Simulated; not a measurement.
## A defect in a wire: Ta wire along [110], 5 atoms a period, W in place of one Ta

What does the defect do to the conductance?

Main program and level: unnamed code; DFT PBE, plane waves, PAW; relaxation of a wire's period, in the first sound run; inputs show where later runs differ.

Report form: the programs' logs are mostly left out.

### Step 1. Starting point

The cell holds 5 atoms: 5 Ta. Its edges and angles: a = 10.120 Å, b = 11.495 Å, c = 4.695 Å, α = 90.0°, β = 90.0°, γ = 90.0°. Vacuum lies along a and b. The structure's axis is c.

### Step 2. Relaxing the period

Band widths follow the bond lengths, so the wire is relaxed first. The atoms and the third cell vector are free; the box across stays fixed as vacuum. A Fermi-Dirac smearing is set since the result may be a metal. The pressure printed is a third of the stress's trace over the whole box, vacuum included; only the stress along the axis is relaxed.

The input, input.yaml:

```yaml
crystal:
  lattice:
    - [10.12, 0.0, 0.0]
    - [0.0, 11.495, 0.0]
    - [0.0, 0.0, 4.6951890271]
  atoms:
    - { symbol: Ta, position: [0.5, 0.500008222, 0.0] }
    - { symbol: Ta, position: [0.335968379, 0.500008222, 0.5] }
    - { symbol: Ta, position: [0.5, 0.295780774, 0.5] }
    - { symbol: Ta, position: [0.5, 0.70423567, 0.5] }
    - { symbol: Ta, position: [0.664031621, 0.500008222, 0.5] }
kpoints:
  mp_grid: { grid: [1, 1, 18] }
scf:
  occupations: { method: fermi_dirac, width: 0.05 }
hamiltonian:
  xc: pbe
relax:
  cell: { fix: [a, b, alpha, beta, gamma] }
  max_steps: 60
```

Run with:

```
dft run input.yaml --threads 4 --pin off --max-ram 16384MiB --backend cpu --events-out ev --progress --plain --runs-dir out
```

Elapsed: 31 s, on 4 threads of Arm Neoverse V1, shared host; peak memory 0.93 GiB.

The steps of the relaxation:

| step | energy less that of the first step (eV) | largest force component (eV/Å) | pressure (GPa) | volume (Å³) |
| --- | --- | --- | --- | --- |
| 1 | 0.0000 | 5.3230 | -5.39 | 546.19 |
| 2 | -2.6566 | 3.2543 | -3.02 | 540.43 |
| 3 | -3.3840 | 0.8456 | -0.38 | 532.56 |
| 4 | -3.7046 | 0.3991 | -0.21 | 505.92 |
| 5 | -3.7755 | 0.3576 | 0.28 | 478.61 |
| 6 | -3.7941 | 0.0911 | -0.06 | 486.25 |
| 7 | -3.7945 | 0.0255 | 0.03 | 486.09 |
| 8 | -3.7946 | 0.0003 | 0.01 | 486.06 |
| 9* | -3.7931 | 0.0003 | 0.01 | 486.06 |

Relaxation steps marked * repeat the geometry before them on a plane-wave basis chosen anew for their cell, so energy and pressure can jump there.

Forces are held to the 8 operations that the run works with; a distortion that breaks them can't arise in this run.

| cell as run | before | after | change |
| --- | --- | --- | --- |
| c (Å) | 4.695 | 4.178 | -11.0 % |

The atoms that moved most (Å, along periodic axes as changes of fractional coordinates times the final cell, across vacuum about the mean position):

| atom | dx | dy | dz | length |
| --- | --- | --- | --- | --- |
| Ta4 | 0.000 | -0.361 | 0.000 | 0.361 |
| Ta3 | 0.000 | 0.361 | 0.000 | 0.361 |
| Ta5 | -0.056 | 0.000 | 0.000 | 0.056 |
| Ta2 | 0.056 | 0.000 | 0.000 | 0.056 |

Numbers from this step:

* energy at zero smearing: -49648.7421 eV
* cell length along the wire: 4.178 Å

The cell's length comes to 4.178 Å with spin left out.

### Step 3. The perfect wire

This step: DFT PBE, plane waves, PAW; channels and complex bands of a perfect wire.

At the relaxed period the Bloch states of the perfect wire are found at each energy: those that move forward count the open channels, and those that decay describe how a disturbance dies away inside the wire itself. An energy step of 0.035 eV is under the 0.039 eV that the program asks for its thermal average at 300 K.

The input, input.yaml:

```yaml
crystal:
  lattice:
    - [10.12, 0.0, 0.0]
    - [0.0, 11.495, 0.0]
    - [0.0, 0.0, 4.178332727]
  atoms:
    - { symbol: Ta, position: [0.5, 0.500008222, 0.0] }
    - { symbol: Ta, position: [0.341461823, 0.500008222, 0.5] }
    - { symbol: Ta, position: [0.5, 0.327172434, 0.5] }
    - { symbol: Ta, position: [0.5, 0.67284401, 0.5] }
    - { symbol: Ta, position: [0.658538177, 0.500008222, 0.5] }
kpoints:
  mp_grid: { grid: [1, 1, 20] }
scf:
  occupations: { method: fermi_dirac, width: 0.05 }
hamiltonian:
  xc: pbe
output:
  transmission:
    e_range: [-1.26, 1.26]
    de: 0.035
    kmesh: [1, 1]
    reduced_basis: true
    leads: [[0, 0]]
basis:
  ecutwfc: "350 eV"
```

Elapsed: 90 s, on 4 threads; peak memory 1.4 GiB; 5.3 min of CPU time.

This step gave:

```yaml
energy_at_zero_smearing: -49648.7286 eV
channels_at_the_energy_nearest_the_fermi_level_one_spin: 2
conductance_of_the_lead_as_this_run_defines_it: 2.039 G₀
band_gap: 0 eV
```

The open channels of the lead, one spin by energy, zero at the Fermi level:

energy (eV), open channels of the lead, one spin and a bar from the least value:
```
    -1.26       4.00 ######################
    -1.19       4.00 ######################
    -1.08       3.00 ###############
    -1.01       2.00 ########
    -0.91       1.00 
    -0.84       3.00 ###############
    -0.73       5.00 ##############################
    -0.67       5.00 ##############################
    -0.56       4.00 ######################
    -0.49       4.00 ######################
    -0.39       4.00 ######################
    -0.32       3.00 ###############
    -0.21       5.00 ##############################
    -0.14       4.00 ######################
    -0.04       2.00 ########
     0.00       2.00 ########
     0.04       2.00 ########
     0.14       2.00 ########
     0.21       1.00 
     0.32       1.00 
     0.39       1.00 
     0.49       3.00 ###############
     0.56       3.00 ###############
     0.67       2.00 ########
     0.73       2.00 ########
     0.84       3.00 ###############
     0.91       4.00 ######################
     1.01       4.00 ######################
     1.08       4.00 ######################
     1.19       5.00 ##############################
     1.26       5.00 ##############################
```

The slowest values at each energy, most degenerate partners merged, listed up to 1.5 1/Å. The Im kz of the slowest decaying states by energy, zero at the Fermi level:

| energy (eV) | decay 1 (Å⁻¹) | decay 2 (Å⁻¹) | decay 3 (Å⁻¹) | decay 4 (Å⁻¹) |
| --- | --- | --- | --- | --- |
| -1.190 | 0.150 | 0.274 | 0.351 | 0.364 |
| -1.015 | 0.107 | 0.125 | 0.222 | 0.248 |
| -0.805 | 0.103 | 0.147 | 0.249 | 0.321 |
| -0.595 | 0.0944 | 0.297 | 0.348 | 0.359 |
| -0.385 | 0.174 | 0.253 | 0.302 | 0.338 |
| -0.210 | 0.203 | 0.244 | 0.274 | 0.382 |
| 0.000 | 0.0653 | 0.203 | 0.220 | 0.220 |
| 0.210 | 0.0616 | 0.0695 | 0.182 | 0.223 |
| 0.385 | 0.0186 | 0.111 | 0.162 | 0.216 |
| 0.595 | 0.124 | 0.186 | 0.202 | 0.256 |
| 0.805 | 0.0212 | 0.0429 | 0.0713 | 0.207 |
| 1.015 | 0.0788 | 0.110 | 0.132 | 0.318 |
| 1.190 | 0.0533 | 0.219 | 0.226 | 0.325 |

By hand: the program gives 1.3582 × 10^14 S/m² over the cell's cross-section of 116.33 Å² = 1.163 × 10^-18 m², so one cell conducts 1.580 × 10^-4 S. Divided by G0 = 2e²/h = 7.748 × 10^-5 S this is 2.04 G0, a resistance of 6.33 kΩ.

At the computed energy nearest the Fermi level there are 2 channels a spin, and the thermal average gives 2.04 G₀.

### Step 4. Relaxation of the scattering region

This step: DFT PBE, plane waves, PAW; relaxation of a junction in a wire, ends held.

System of this step: Ta wire along [110], 5 atoms a period, W in place of one Ta. The cell holds 35 atoms: 34 Ta and 1 W. Its edges and angles: a = 10.120 Å, b = 11.495 Å, c = 29.248 Å, α = 90.0°, β = 90.0°, γ = 90.0°. Regions: held atoms, 20 atoms (20 Ta); free atoms, 15 atoms (14 Ta and 1 W). Vacuum lies along a and b. The structure's axis is c.

15 atoms at the defect are free to relax, while 20 stay where the perfect wire has them, so that the ends still repeat as a lead. The cutoff is set under the files' recommended one to save time.

The input, input.yaml:

```yaml
crystal:
  lattice:
    - [10.12, 0.0, 0.0]
    - [0.0, 11.495, 0.0]
    - [0.0, 0.0, 29.2483290888]
  atoms:
    - { symbol: Ta, position: [0.5, 0.500008222, 0.0] }
    - { symbol: Ta, position: [0.341461823, 0.500008222, 0.071428571] }
    - { symbol: Ta, position: [0.5, 0.327172434, 0.071428571] }
    - { symbol: Ta, position: [0.5, 0.67284401, 0.071428571] }
    - { symbol: Ta, position: [0.658538177, 0.500008222, 0.071428571] }
    - { symbol: Ta, position: [0.5, 0.500008222, 0.142857143] }
    - { symbol: Ta, position: [0.341461823, 0.500008222, 0.214285714] }
    - { symbol: Ta, position: [0.5, 0.327172434, 0.214285714] }
[... 23 atom lines left out ...]
    - { symbol: Ta, position: [0.341461823, 0.500008222, 0.928571429] }
    - { symbol: Ta, position: [0.5, 0.327172434, 0.928571429] }
    - { symbol: Ta, position: [0.5, 0.67284401, 0.928571429] }
    - { symbol: Ta, position: [0.658538177, 0.500008222, 0.928571429] }
magnetization:
  spin_polarized: true
kpoints:
  mp_grid: { grid: [1, 1, 1] }
scf:
  occupations: { method: fermi_dirac, width: 0.1 }
hamiltonian:
  xc: pbe
relax:
  constraints:
    - { sites: [0, 1, 2, 3, 4, 5, 6, 7, 8, 9, 25, 26, 27, 28, 29, 30, 31, 32, 33, 34] }
  f_tol: 0.06
  max_steps: 35
basis:
  ecutwfc: "350 eV"
```

The job ended after 12 min (4 threads; peak memory 3.9 GiB; 47 min of CPU time).

Relaxation path:

| step | energy less that of the first step (eV) | largest force component (eV/Å) |
| --- | --- | --- |
| 1 | 0.0000 | 2.1217 |
| 2 | 0.0712 | 3.0571 |
| 3 | -0.1251 | 0.3023 |
| 4 | -0.1211 | 0.3589 |
| 5 | -0.1322 | 0.0261 |
| 6 | -0.1333 | 0.0312 |
| 7 | -0.1388 | 0.0635 |
| 8 | -0.1487 | 0.1148 |
| 9 | -0.1658 | 0.1794 |
| 10 | -0.1884 | 0.2277 |
| 11 | -0.2239 | 0.3134 |
| 12 | -0.2630 | 0.3018 |
| 13 | -0.2930 | 0.2288 |
| 14 | -0.2987 | 0.2491 |
| 15 | -0.2965 | 0.2463 |
| 16 | -0.3025 | 0.0576 |

Relaxation steps 2, 4, 15 were tried and not accepted.

The atoms that moved most (Å):

| atom | dx | dy | dz | length |
| --- | --- | --- | --- | --- |
| Ta16 | -1.296 | 0.000 | -0.049 | 1.297 |
| Ta20 | -1.273 | 0.000 | -0.025 | 1.274 |
| Ta18 | -1.264 | 0.017 | 0.009 | 1.264 |
| Ta19 | -1.264 | -0.017 | 0.009 | 1.264 |
| Ta21 | -1.220 | 0.000 | 0.066 | 1.221 |
| W17 | -1.147 | 0.000 | 0.037 | 1.148 |
| Ta15 | -0.763 | 0.000 | 0.530 | 0.929 |
| Ta25 | -0.705 | 0.000 | -0.490 | 0.858 |

Numbers from this step:

```
energy at zero smearing : -347993.6857 eV
```

The largest force component on a free atom ends at 0.058 eV/Å, under the limit of 0.06. W ends nearest to Ta at 2.47 Å, Ta at 2.47 Å, Ta at 2.61 Å, Ta at 2.62 Å and Ta at 3.08 Å. 13 atoms of the wire itself, hydrogen apart, moved by over 0.45 Å, up to 1.30 Å.

### Step 5. Transmission between the leads

This step: DFT PBE, plane waves, PAW; transmission of a junction in a wire.

The cell is now read as a scatterer between two semi-infinite leads, named by two sites one period apart. The scattering states in its self-consistent potential are matched to the leads' states at each energy. One point across is taken, as for a wire in vacuum.

The input, input.yaml:

```yaml
crystal:
  lattice:
    - [10.12, 0.0, 0.0]
    - [0.0, 11.495, 0.0]
    - [0.0, 0.0, 29.2483290888]
  atoms:
    - { symbol: Ta, position: [0.5, 0.500008222, 0.0] }
    - { symbol: Ta, position: [0.341461823, 0.500008222, 0.071428571] }
    - { symbol: Ta, position: [0.5, 0.327172434, 0.071428571] }
    - { symbol: Ta, position: [0.5, 0.67284401, 0.071428571] }
    - { symbol: Ta, position: [0.658538177, 0.500008222, 0.071428571] }
    - { symbol: Ta, position: [0.5, 0.500008222, 0.142857143] }
    - { symbol: Ta, position: [0.341461823, 0.500008222, 0.214285714] }
    - { symbol: Ta, position: [0.5, 0.327172434, 0.214285714] }
[... 23 atom lines left out ...]
    - { symbol: Ta, position: [0.341461823, 0.500008222, 0.928571429] }
    - { symbol: Ta, position: [0.5, 0.327172434, 0.928571429] }
    - { symbol: Ta, position: [0.5, 0.67284401, 0.928571429] }
    - { symbol: Ta, position: [0.658538177, 0.500008222, 0.928571429] }
kpoints:
  mp_grid: { grid: [1, 1, 3] }
scf:
  occupations: { method: fermi_dirac, width: 0.05 }
hamiltonian:
  xc: pbe
output:
  transmission:
    e_range: [-1.26, 1.26]
    de: 0.035
    kmesh: [1, 1]
    reduced_basis: true
    leads: [[30, 0]]
  dos: { projected: true, e_range: [-4, 3] }
  write_potential: true
  write_density: true
  volumetric_format: npy
  elf: true
basis:
  ecutwfc: "350 eV"
```

It took 8.7 min on 4 threads; peak memory 5.4 GiB.

This step gave:

```
energy at zero smearing                                      : -347993.7767 eV
transmission at the energy nearest the Fermi level, one spin : 1.542
step of the lead's Hamiltonian                               : 60.2 meV
conductance of the junction                                  : 1.501 G₀
```

The transmission, one spin by energy, zero at the Fermi level:

energy (eV), transmission, one spin and a bar:
```
    -1.26       1.59 ##############
    -1.23       1.75 ################
    -1.16       1.46 #############
    -1.01       1.53 ##############
    -0.91       0.15 
    -0.77       2.22 #####################
    -0.70       2.75 ##########################
    -0.67       2.70 ##########################
    -0.53       2.30 ######################
    -0.42       2.01 ###################
    -0.32       1.08 #########
    -0.17       0.94 ########
    -0.07       1.49 #############
     0.00       1.54 ##############
     0.07       1.43 #############
     0.17       1.00 #########
     0.32       0.99 ########
     0.42       1.87 #################
     0.53       1.48 #############
     0.59       2.48 #######################
     0.67       1.83 #################
     0.77       0.98 ########
     0.91       2.10 ####################
     1.01       2.15 ####################
     1.05       2.78 ##########################
     1.16       2.97 ############################
     1.26       3.14 ##############################
```

Open channels of the lead, one spin against energy, zero at the Fermi level:

| energy (eV) | open channels of the lead, one spin |
| --- | --- |
| -1.26 | 4 |
| -1.19 | 4 |
| -1.12 | 3 |
| -1.05 | 2 |
| -0.98 | 2 |
| -0.91 | 1 |
| -0.84 | 3 |
| -0.77 | 5 |
| -0.70 | 5 |
| -0.63 | 4 |
| -0.59 | 4 |
| -0.53 | 4 |
| -0.46 | 4 |
| -0.39 | 4 |
| -0.32 | 3 |
| -0.24 | 3 |
| -0.17 | 4 |
| -0.10 | 2 |
| -0.04 | 2 |
| 0.00 | 2 |
| 0.04 | 2 |
| 0.10 | 2 |
| 0.17 | 1 |
| 0.24 | 1 |
| 0.32 | 1 |
| 0.39 | 1 |
| 0.46 | 3 |
| 0.53 | 3 |
| 0.59 | 3 |
| 0.63 | 2 |
| 0.70 | 2 |
| 0.77 | 1 |
| 0.84 | 3 |
| 0.91 | 4 |
| 0.98 | 4 |
| 1.05 | 4 |
| 1.12 | 4 |
| 1.19 | 5 |
| 1.26 | 5 |

Projected DOS an atom over height of the atomic layer and energy from the Fermi level.  broadened by a Gaussian of 0.15 eV, since few k-points sample the long cell.

Values in states/eV, 12 rows by 16 columns, each cell a mean:
```
0.98 1.39 1.15 1.33 1.33 1.47 1.56 1.05 1.70 1.13 1.57 1.49 1.26 1.38 1.06 1.44
0.89 1.14 1.01 1.14 1.23 1.48 1.30 1.05 1.80 1.07 1.33 1.46 1.14 1.17 0.98 1.18
0.85 0.91 0.90 0.99 0.68 1.37 0.86 0.90 1.22 0.82 0.92 1.19 0.71 0.99 0.90 0.92
0.58 1.20 0.76 0.98 0.71 1.28 1.06 0.60 0.79 0.64 1.15 1.23 0.67 1.08 0.66 1.31
0.89 1.67 1.15 1.42 1.23 1.86 1.69 0.77 0.96 0.89 1.79 1.83 1.15 1.51 1.04 1.80
1.75 1.77 1.74 1.78 1.81 2.03 2.06 1.55 2.05 1.62 2.04 1.98 1.74 1.78 1.70 1.77
1.46 1.29 1.45 1.32 1.48 1.30 1.25 1.59 1.76 1.58 1.27 1.32 1.47 1.28 1.48 1.25
1.76 1.46 1.56 1.45 1.46 1.20 1.29 1.32 1.30 1.34 1.25 1.23 1.50 1.43 1.62 1.43
1.66 1.43 1.64 1.53 1.55 1.24 1.31 1.35 1.21 1.36 1.32 1.28 1.61 1.48 1.67 1.38
1.12 0.87 1.05 1.00 1.07 0.97 0.97 1.59 1.57 1.49 0.92 0.94 1.11 0.99 1.08 0.83
0.41 0.36 0.42 0.39 0.44 0.35 0.43 0.68 0.73 0.61 0.38 0.36 0.46 0.41 0.45 0.34
0.24 0.14 0.19 0.16 0.18 0.14 0.17 0.23 0.24 0.21 0.16 0.14 0.18 0.15 0.21 0.13
```
Columns: height of the atomic layer (Å) from 0 to 27.2 (not evenly spaced); rows upwards: energy from the Fermi level (eV) from -3.98 to 1.47.

ELF in the ca plane at fractional y = 0.500, with atoms of Ta and W within 0.2 Å of it. It is the smooth field of the valence electrons, not physical close to the nuclei.

Values, 13 rows by 16 columns, each cell a mean:
```
0.00 0.00 0.00 0.00 0.00 0.00 0.01 0.01 0.01 0.01 0.01 0.00 0.00 0.00 0.00 0.00
0.04 0.07 0.05 0.02 0.01 0.00 0.00 0.00 0.00 0.00 0.00 0.00 0.02 0.04 0.08 0.06
0.09 0.24 0.26 0.14 0.04 0.02 0.03 0.01 0.01 0.03 0.03 0.02 0.09 0.23 0.29 0.14
0.43 0.39 0.44 0.24 0.09 0.05 0.14 0.05 0.03 0.13 0.10 0.07 0.16 0.40 0.46 0.31
0.51 0.36 0.33 0.36 0.58 0.29 0.34 0.15 0.18 0.28 0.27 0.52 0.50 0.37 0.30 0.42
0.30 0.49 0.45 0.41 0.45 0.47 0.52 0.51 0.54 0.41 0.46 0.51 0.49 0.36 0.56 0.34
0.31 0.47 0.47 0.28 0.34 0.35 0.39 0.46 0.50 0.35 0.38 0.33 0.30 0.38 0.44 0.39
0.36 0.41 0.40 0.29 0.33 0.48 0.51 0.28 0.29 0.43 0.52 0.33 0.30 0.32 0.45 0.34
0.52 0.51 0.43 0.51 0.32 0.51 0.51 0.30 0.31 0.41 0.57 0.33 0.46 0.50 0.50 0.45
0.32 0.45 0.42 0.51 0.42 0.32 0.37 0.49 0.49 0.40 0.27 0.35 0.55 0.53 0.38 0.30
0.08 0.23 0.10 0.28 0.27 0.40 0.44 0.48 0.55 0.38 0.42 0.36 0.23 0.14 0.17 0.16
0.03 0.06 0.03 0.05 0.18 0.30 0.31 0.13 0.10 0.21 0.31 0.23 0.08 0.03 0.05 0.05
0.00 0.01 0.01 0.02 0.05 0.09 0.11 0.04 0.02 0.07 0.09 0.06 0.02 0.01 0.01 0.00
```
Columns run along c (16.0 Å, from fractional 0.23 to 0.77 of the cell), rows up along a (10.1 Å). Atoms in or near the plane, at fractional coordinates: Ta at (0.29, 0.50), Ta at (0.34, 0.29), Ta at (0.38, 0.58), Ta at (0.43, 0.37), W at (0.50, 0.23), Ta at (0.50, 0.53), Ta at (0.57, 0.38), Ta at (0.66, 0.29), Ta at (0.63, 0.59), Ta at (0.71, 0.50).

Electrostatic potential energy in the ca plane at fractional y = 0.500, with atoms of Ta and W within 0.2 Å of it. With pseudopotentials it is smooth inside the atoms' cores, unlike the true potential.

Values in eV, 13 rows by 16 columns, each cell a mean:
```
  4   4   4   4   4   4   4   4   3   4   4   4   4   4   4   4
  3   4   4   4   4   4   4   4   4   4   4   4   4   4   4   3
 -1   4   5   4   3   3   3   3   3   3   3   2   3   4   4   1
-20   3   5   2  -4   0   3   2   1   3   2  -4  -2   4   4  -6
-34   0   1  -8 -40 -11   2  -6 -10   1  -1 -36 -27   1   0 -12
-10 -25 -21 -16 -63 -18   2 -31 -49  -3  -2 -49 -40  -9 -35 -11
 -3 -50 -44  -5 -18  -9  -5 -29 -45  -7 -10 -13  -8 -17 -65 -17
-17 -18 -16  -5  -1 -35 -40  -5  -6 -21 -54  -9  -4  -9 -21 -10
-35   1 -14 -48 -11 -37 -42  -7 -10 -19 -50 -10 -39 -35   0 -12
-13   2 -18 -58 -12  -5  -7 -30 -54  -7  -6  -2 -43 -39   0  -3
  1   3  -4 -13  -1   4   3 -26 -48  -3   4   3  -8  -8   2   2
  3   3   2   1   3   5   4  -2  -7   2   5   4   2   2   3   3
  4   4   4   4   4   5   4   3   2   4   4   4   4   3   4   4
```
Columns run along c (16.0 Å, from fractional 0.23 to 0.77 of the cell; values clipped at the 3rd and 97th percentile), rows up along a (10.1 Å). Atoms in or near the plane, at fractional coordinates: Ta at (0.29, 0.50), Ta at (0.34, 0.29), Ta at (0.38, 0.58), Ta at (0.43, 0.37), W at (0.50, 0.23), Ta at (0.50, 0.53), Ta at (0.57, 0.38), Ta at (0.66, 0.29), Ta at (0.63, 0.59), Ta at (0.71, 0.50).

Valence density in the ca plane at fractional y = 0.500, with atoms of Ta and W within 0.2 Å of it. It is the smooth field of the valence electrons, not physical close to the nuclei.

Ten even steps from '0' (0.0 e/Å³) to '9' (5.0 e/Å³), each cell a mean:
```
00000000000000000000000000000000000000000000
00000000000000000000000000000000000000000000
00000000000000000000000000000000000000000000
00000000000000000000000000000000000000000000
00000000000000000000000000000000000000000000
00000000000000000000000000000000000000000000
41000000000000000000000000000000000000000001
84000000000110000000000000000001210000000003
83100000002675200000000000000015773000000003
31001110014878400000146410000038785100111101
00126651013787300001487840000026874101476310
00158783001343100001487841000012321002778610
00148873000000111100145410112110000002688510
11013431000000156521011100267620000001243211
62000111111000387851000001487841001111000002
84100002565100378841000001378731025762000003
73000014878410134411124311123210038785100002
20000004888300000001389941000000037884000000
00000001343100000001498951000000012431000000
00000000000000000000268730000000000000000000
00000000000000000000011100000000000000000000
00000000000000000000000000000000000000000000
00000000000000000000000000000000000000000000
00000000000000000000000000000000000000000000
```
Columns run along c (16.0 Å, from fractional 0.23 to 0.77 of the cell), rows up along a (10.1 Å). Atoms in or near the plane, at fractional coordinates: Ta at (0.29, 0.50), Ta at (0.34, 0.29), Ta at (0.38, 0.58), Ta at (0.43, 0.37), W at (0.50, 0.23), Ta at (0.50, 0.53), Ta at (0.57, 0.38), Ta at (0.66, 0.29), Ta at (0.63, 0.59), Ta at (0.71, 0.50).

By hand: the program gives 9.9942 × 10^13 S/m² over the cell's cross-section of 116.33 Å² = 1.163 × 10^-18 m², so one cell conducts 1.163 × 10^-4 S. Divided by G0 = 2e²/h = 7.748 × 10^-5 S this is 1.50 G0, a resistance of 8.60 kΩ.

The conductance is 1.50 G₀, with 2 channels a spin open in the lead. The lead's Hamiltonian steps by 60.2 meV, which the program calls too much for a lead. The largest term of the program's error estimate is 12 %.

(Part 1 of 2 ends here.)

[Logs are printed without paths, hosts, clocks, repeated set-up lines and the standing remarks that a program may print on its own settings, such as how far it seeks lower states.]

[Hosts, paths, dates, database ids (printed as entryN), source tags and the programs' standing remarks are cut or masked in the printed files.]
